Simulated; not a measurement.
# How settings change the result for liquid K2CO3 at 1100 K (108 atoms), part 2 of 2

One fixed geometry of liquid K2CO3 at 1100 K (108 atoms) is solved on a ladder of settings. A setting counts as converged where the r.m.s. difference of forces stays under 1 % of the r.m.s. force.

Kohn-Sham DFT, PBE, PAW (set soft_2), plane waves.

The cell: 18 C, 54 O and 36 K. The starting topology of bonds comes from the classical model. Only the Γ point is sampled in the main run, in a cell whose shortest periodic width is 13 Å.

So far. Step 10 (Cutoff 300 eV): Forces differ from the reference by 106 meV/Å r.m.s., 4.5 % of their size, over a tolerance of 1 %; the energy by +262 meV/atom, the pressure by +0.28 GPa and the gap by -0.013 eV. The setting is coarser than the default on purpose. Step 12 (With scf.initial_density.chi_scale = 0.3): Forces differ from the reference by 0.021 meV/Å r.m.s., 9.0e-4 % of their size, well within a tolerance of 1 %.

**13. The ladder side by side**

Each row is set against the plane-wave reference (Kohn-Sham DFT, PBE, PAW (set soft_2), plane waves; r.m.s. force component 2.36 eV/Å). Energies are set beside the reference only for runs with its functional, potentials and electron count. The program adds a Pulay correction for the finite basis to its stress, so pressure follows the cutoff otherwise than in a code without one. Times are for 4 threads of Intel Xeon 6975P-C (Granite Rapids), shared host. The reference's time includes grids, which some other runs skip.

| run | Δ force, r.m.s. (meV/Å) | share of r.m.s. force (%) | Δ energy (meV/atom) | Δ pressure (GPa) | Δ gap (eV) | cycles | time | host memory (GiB) |
| --- | --- | --- | --- | --- | --- | --- | --- | --- |
| reference | - | - | - | - | - | 11 | 22 s | 3.0 |
| functional r2SCAN (500 eV) | 228 | 9.67 | - | -1.93 | 0.541 | 11 | 43 s | 5.9 |
| k-mesh 2×2×2 | 0.682 | 0.0289 | -0.0208 | -9.0e-4 | 0.0025 | 11 | 3.4 min | 7.4 |
| functional r2SCAN (500 eV) | 228 | 9.67 | - | -1.93 | 0.541 | 11 | 42 s | 5.9 |
| support functions low | 6.20 | 0.263 | -4.79 | -0.019 | 0.001 | 13 | 1.7 min | 4.3 |
| dispersion D4 | 5.22 | 0.221 | - | -0.572 | 0 | 11 | 19 s | 3.0 |
| cutoff 600 eV | 3.69 | 0.156 | -3.81 | -0.012 | 8.0e-4 | 11 | 31 s | 4.6 |
| spin polarised § | 0.015 | 6.0e-4 | 0 | 0 | -1.0e-4 | 16 | 23 s | 3.4 |
| cutoff 300 eV | 106 | 4.50 | 262 | 0.279 | -0.0129 | 11 | 12 s | 2.0 |
| scf.initial_density.chi_scale = 0.3 | 0.021 | 9.0e-4 | 0 | 0 | -1.0e-4 | 20 | 38 s | 2.9 |

§ No starting moments were typed, so this run doesn't test for magnetism.

**14. The reference in detail**

With the settings judged, the reference run is read for its physics.

Length of the force by element:

| element | coordination | atoms | mean length of the force (eV/Å) | spread | least | most |
| --- | --- | --- | --- | --- | --- | --- |
| C | all | 18 | 4.87 | 1.59 | 2.51 | 9.56 |
| K | all | 36 | 0.698 | 0.354 | 0.240 | 1.76 |
| O | all | 54 | 4.23 | 2.52 | 0.135 | 12.0 |

Löwdin charges by element (they lack the spilled electrons, 0.058 e an atom on average):

| element | coordination | atoms | mean charge (e) | spread | least | most |
| --- | --- | --- | --- | --- | --- | --- |
| C | all | 18 | 0.657 | 0.0243 | 0.581 | 0.693 |
| K | all | 36 | 0.846 | 0.0143 | 0.817 | 0.885 |
| O | all | 54 | -0.667 | 0.0435 | -0.748 | -0.554 |

Density of states as counts of states in windows of 1 eV (from the Fermi level), total and the larger projections:

```csv
from (eV),to (eV),total,O p,K s,C p,O s
-10,-9,4.6,2.6,0.2,0.0,1.3
-9,-8,32.9,18.4,0.9,1.8,8.5
-8,-7,66.5,41.6,0.7,14.3,7.9
-7,-6,37.7,24.3,0.3,7.5,4.6
-6,-5,2.2,1.5,0.0,0.3,0.4
-5,-4,3.8,3.6,0.1,0.0,0.0
-4,-3,63.0,60.0,1.2,0.2,0.1
-3,-2,70.9,68.2,0.9,0.1,0.1
-2,-1,29.7,28.9,0.1,0.0,0.0
-1,0,11.7,11.5,0.0,0.0,0.0
0,1,2.6,1.0,1.3,0.0,0.2
1,2,5.2,0.2,3.8,0.1,0.3
2,3,16.7,1.0,10.7,0.7,0.7
3,4,39.4,4.0,15.3,3.7,0.9
4,5,61.6,6.3,10.2,6.8,0.6
```

The curve was stored every 0.10 eV, coarse against its broadening of 0.08 eV, so these counts are rough.

With fixed occupations the program's Fermi level is the highest filled level.

Between -26 and -10 eV lie 324 more states.

The stored curve holds about 648 of the 720 electrons; the rest, give or take the few that broadening carries across the Fermi level, lie in deeper levels below its range.

The levels nearest the highest filled one (over half full), pooled over k-points and spins:

| level less the highest filled one (eV) | occupation |
| --- | --- |
| -0.974 | 2 |
| -0.873 | 2 |
| -0.739 | 2 |
| -0.690 | 2 |
| -0.615 | 2 |
| 0 | 2 |
| 0.946 | 0 |
| 1.74 | 0 |
| 1.80 | 0 |
| 2.03 | 0 |
| 2.08 | 0 |
| 2.22 | 0 |

Valence density in the ac plane at fractional y = 0.376, with atoms of C and O and K within 0.2 Å of it. It is the smooth field of the valence electrons, not physical close to the nuclei.

Ten steps, logarithmic in the rise over the least value, from '0' (0.0 e/Å³) to '9' (6.7 e/Å³), each cell a mean:
```
531012357864210000000012345431013677
310001369996311110011345689852101344
000000247874222211123566789852100011
000000112332112211234566655431000000
000012211100001101123444322110000000
001246653211100000011111100000000000
001479986543310000000000000000000000
222368887776531000000000000000000012
542234556665431000000000000000000134
542111123333211110000000000000000134
221000000011111222100000000000011222
100000000011111222100000011111245543
200011211234321111111000112212369984
200235653356542101233210011112368974
101369985345431012344321000001235542
001368975222211013454321000000011110
000134542111110124566531000000000000
000001111122211124678752100000000000
000000000123321123457642111100000000
000011111112211111223321245531000000
000124543110000000000012578864100000
101258986310000000000002688874100111
321258986421000000000001367652102455
631135666532100000000000123211014677
```
Columns run along a (12.9 Å), rows up along c (12.9 Å). Atoms in or near the plane, at fractional coordinates: C at (0.25, 0.67), O at (0.16, 0.71), C at (0.64, 0.87), O at (0.73, 0.91), O at (0.18, 0.08), O at (0.26, 0.93), O at (0.17, 0.37), O at (0.91, 0.45), K at (0.74, 0.11).

Electrostatic potential energy in the ac plane at fractional y = 0.376, with atoms of C and O and K within 0.2 Å of it. With pseudopotentials it is smooth inside the atoms' cores, unlike the true potential.

Ten even steps from '0' (-36 eV) to '9' (9 eV), each cell a mean:
```
578999862258999889999999988899987422
789999960007998889999876620289998767
899999985358988889999510100289999888
999999999999988899999510277899999999
999999999999999999999977899999999999
999996689999999999999999999999999999
999940025579999999999999999999999888
889961110026899999999999999999998888
678998862147999999999999999999998876
678999998899999988999999999999999876
888999999999999888899999999999999988
999999999999999888899999999999998789
999999999999999989999999988899951039
999998789997899999999999998999951049
999971027999999999999999999999998899
999972148999999998778999999999999999
999999899999999997204899999999999999
999999999988889998511489999999999999
999999999887789999975699998899999999
999999999988889999999999875678999999
999999889999999999999998510037899999
899982017999999999999998500026888888
789982005899999999999998743368888766
479998643689999999999999988889887411
```
Columns run along a (12.9 Å; values clipped at the 3rd and 97th percentile), rows up along c (12.9 Å). Atoms in or near the plane, at fractional coordinates: C at (0.25, 0.67), O at (0.16, 0.71), C at (0.64, 0.87), O at (0.73, 0.91), O at (0.18, 0.08), O at (0.26, 0.93), O at (0.17, 0.37), O at (0.91, 0.45), K at (0.74, 0.11).

Mean Löwdin charges: C +0.66, K +0.85, O -0.67 e (they miss 0.87 % of the electrons, so they add up to more than the cell's charge). The largest share in the top eV of filled states is O p (99 % of the projected weight), and in the lowest eV of empty states K s (85 % of the projected weight).

**15. Structure statistics**

These statistics describe the geometry on which the runs were made.

Density 1.93 g/cm³, 19.84 Å³ an atom.

g(r), total and by pair (bins of 0.2 Å):

```csv
r (Å),total,O-O,O-K,O-C,K-K,K-C,C-C
1.10,0.53,0.00,0.00,3.17,0.00,0.00,0.00
1.30,4.37,0.00,0.00,26.20,0.00,0.00,0.00
1.50,0.07,0.00,0.00,0.43,0.00,0.00,0.00
1.70,0.00,0.00,0.00,0.00,0.00,0.00,0.00
1.90,0.04,0.15,0.00,0.00,0.00,0.00,0.00
2.10,1.09,4.35,0.00,0.00,0.00,0.00,0.00
2.30,0.57,2.18,0.08,0.00,0.00,0.00,0.00
2.50,0.55,0.00,1.63,0.00,0.00,0.00,0.00
2.70,1.02,0.00,2.75,0.00,0.36,0.54,0.00
2.90,1.29,0.13,3.29,0.10,0.00,1.25,0.00
3.10,0.98,0.48,1.73,0.09,0.27,2.19,0.00
3.30,0.97,0.21,1.10,0.16,1.19,3.54,0.00
3.50,1.09,0.67,1.07,0.28,1.09,3.56,0.00
3.70,0.75,0.64,0.55,0.19,1.54,1.73,0.39
3.90,0.98,0.77,0.85,0.52,1.58,2.15,0.00
4.10,0.94,0.76,0.91,0.93,1.65,0.79,0.62
4.30,0.85,1.04,0.95,0.61,0.86,0.57,0.57
4.50,1.08,1.25,1.16,1.22,1.17,0.26,0.78
4.70,1.07,0.95,1.13,1.75,0.83,0.41,1.17
4.90,0.97,1.23,0.68,1.42,1.11,0.21,1.97
5.10,1.19,1.54,0.78,1.88,1.30,0.25,1.80
5.30,0.89,1.31,0.52,1.40,0.75,0.28,1.69
5.50,1.09,1.35,0.70,1.48,1.31,0.70,1.90
5.70,0.96,1.11,0.84,0.98,1.02,0.60,2.28
5.90,1.02,1.16,0.95,0.98,0.98,0.94,1.36
6.10,1.06,1.10,0.99,1.37,1.09,0.60,1.55
6.30,0.98,1.03,1.03,0.89,0.73,1.23,0.67
```

Bonds by pair of elements; cutoffs follow the first minimum of g(r), held within bounds set by covalent radii, and pairs that aren't listed don't count as bonded:

```
pair A-B  cutoff (Å)  bonds  mean length (Å)  spread (Å)  shortest (Å)  B about A  A about B
     O-K        3.38    197             2.90       0.236          2.38       3.65       5.47
     O-C        1.73     54             1.26       0.052          1.16          1          3
```

The cutoff for O-K falls short of the minimum of g(r), so counts run low and odd coordinations can be artefacts.

How many atoms have how many bonded neighbours:

```
element  mean   3   4   5  6  7
      C     3  18   0   0  0  0
      K  5.47   1   6  12  9  8
      O  4.65   1  24  22  7  0
```

Bond angles (no mean is given where the spread exceeds 20°):

```csv
angle,count,mean (°),spread (°)
O-K-O,462,-,-
K-O-K,275,-,-
C-O-K,197,-,-
O-C-O,54,120,5.1
```

Bond length by coordination (bonds to H left out):

| element | coordination | atoms | mean bond length (Å) |
| --- | --- | --- | --- |
| K | 3 | 1 | 2.60 |
| K | 4 | 6 | 2.82 |
| K | 5 | 12 | 2.90 |
| K | 6 | 9 | 2.90 |
| K | 7 | 8 | 2.95 |
| O | 3 | 1 | 2.32 |
| O | 4 | 24 | 2.44 |
| O | 5 | 22 | 2.59 |
| O | 6 | 7 | 2.68 |

First main peaks of g(r), for some of the pairs, lie near 2.2 Å (O-O), 2.8 Å (O-K) and 1.3 Å (O-C).

Local excerpt of 10 atoms (numbers count through the whole input) about C49, picked at random; x, y, z are measured from there.

```csv
atom,x,y,z,distance (Å),bonds,Löwdin charge (e),Fx,Fy,Fz (eV/Å)
C49,0.00,0.00,0.00,0.00,3,0.65,5.21,-6.76,-4.30
O51,-0.86,0.77,0.27,1.18,6,-0.59,-4.20,6.56,3.44
O50,-0.37,-1.02,-0.71,1.30,4,-0.70,-1.10,-2.24,-0.80
O52,1.33,-0.01,0.11,1.34,5,-0.70,-0.13,1.71,2.21
K101,0.47,1.75,2.30,2.93,5,0.87,0.25,0.05,-0.23
K99,0.64,1.65,-2.51,3.08,7,0.85,0.44,-0.09,0.30
K103,2.11,-2.61,-0.82,3.45,4,0.85,-0.76,0.78,-0.26
K92,-2.88,0.00,-1.92,3.46,6,0.84,0.66,0.14,0.58
K85,-3.48,0.03,1.36,3.73,7,0.83,0.05,0.68,0.63
K105,-2.00,-3.05,1.15,3.82,5,0.84,1.27,0.56,-1.08
```

The column of bonds counts only the pairs O-K within 3.38 Å, O-C within 1.73 Å; other neighbours, such as metal atoms beside each other in a compound, aren't counted, and periodic images can show an atom twice.

**16. Summary of results**

```yaml
free_energy_per_atom: -838.4275 eV/atom
pressure: 5.498 GPa
r_m_s_force_component: 2.36 eV/Å
spacing_of_highest_filled_and_lowest_empty_level: 0.9462 eV
wall_time_of_the_10_dft_runs: 8.9 min
```

What this shows: Tightening the reference moves its forces by 0.16 % with a cutoff of 600 eV and 0.029 % with the k-mesh 2×2×2, within the tolerance. Of the other numerical variants, scf.initial_density.chi_scale = 0.3 (9.0e-4 %) and support functions low (0.26 %) stay within 1 % of the reference; cutoff 300 eV (4.5 %) lies over 1 %. Among the changes of functional, dispersion, potentials or spin set against this reference that can be judged, functional r2SCAN (500 eV) moves the forces most, by 228 meV/Å r.m.s. (9.7 %). Left aside here: spin polarised (0.015 meV/Å). At 108 atoms the run with support functions low takes roughly 4.7 times the time of plane waves (whose run also made extra analyses, so the like-for-like ratio is larger), in 13 SCF cycles against 11. Differences between support functions and plane waves include what basis error the plane-wave run still has.

Between filled and empty levels lie 0.946 eV (at Γ alone); a semilocal functional tends to put such gaps too low. In a disordered cell it changes from sample to sample and from frame to frame.

What to keep in mind: In the spin-polarised runs the search for a state of lower energy was switched off. The force components of 2.4 eV/Å r.m.s. reflect the temperature of the frame as well as the gap between the generating potential and DFT. The stress is far from hydrostatic: its diagonal is 5.7, 7.8, 3.0 GPa, compression counted positive. The pressure of 5.5 GPa is that of one thermal frame, in which the classical model's bond lengths enter as well as the volume, without the kinetic term.

[Logs are printed without paths, hosts, clocks, repeated set-up lines and the standing remarks that a program may print on its own settings, such as how far it seeks lower states.]

[Hosts, paths, dates, database ids (printed as entryN), source tags and the programs' standing remarks are cut or masked in the printed files.]
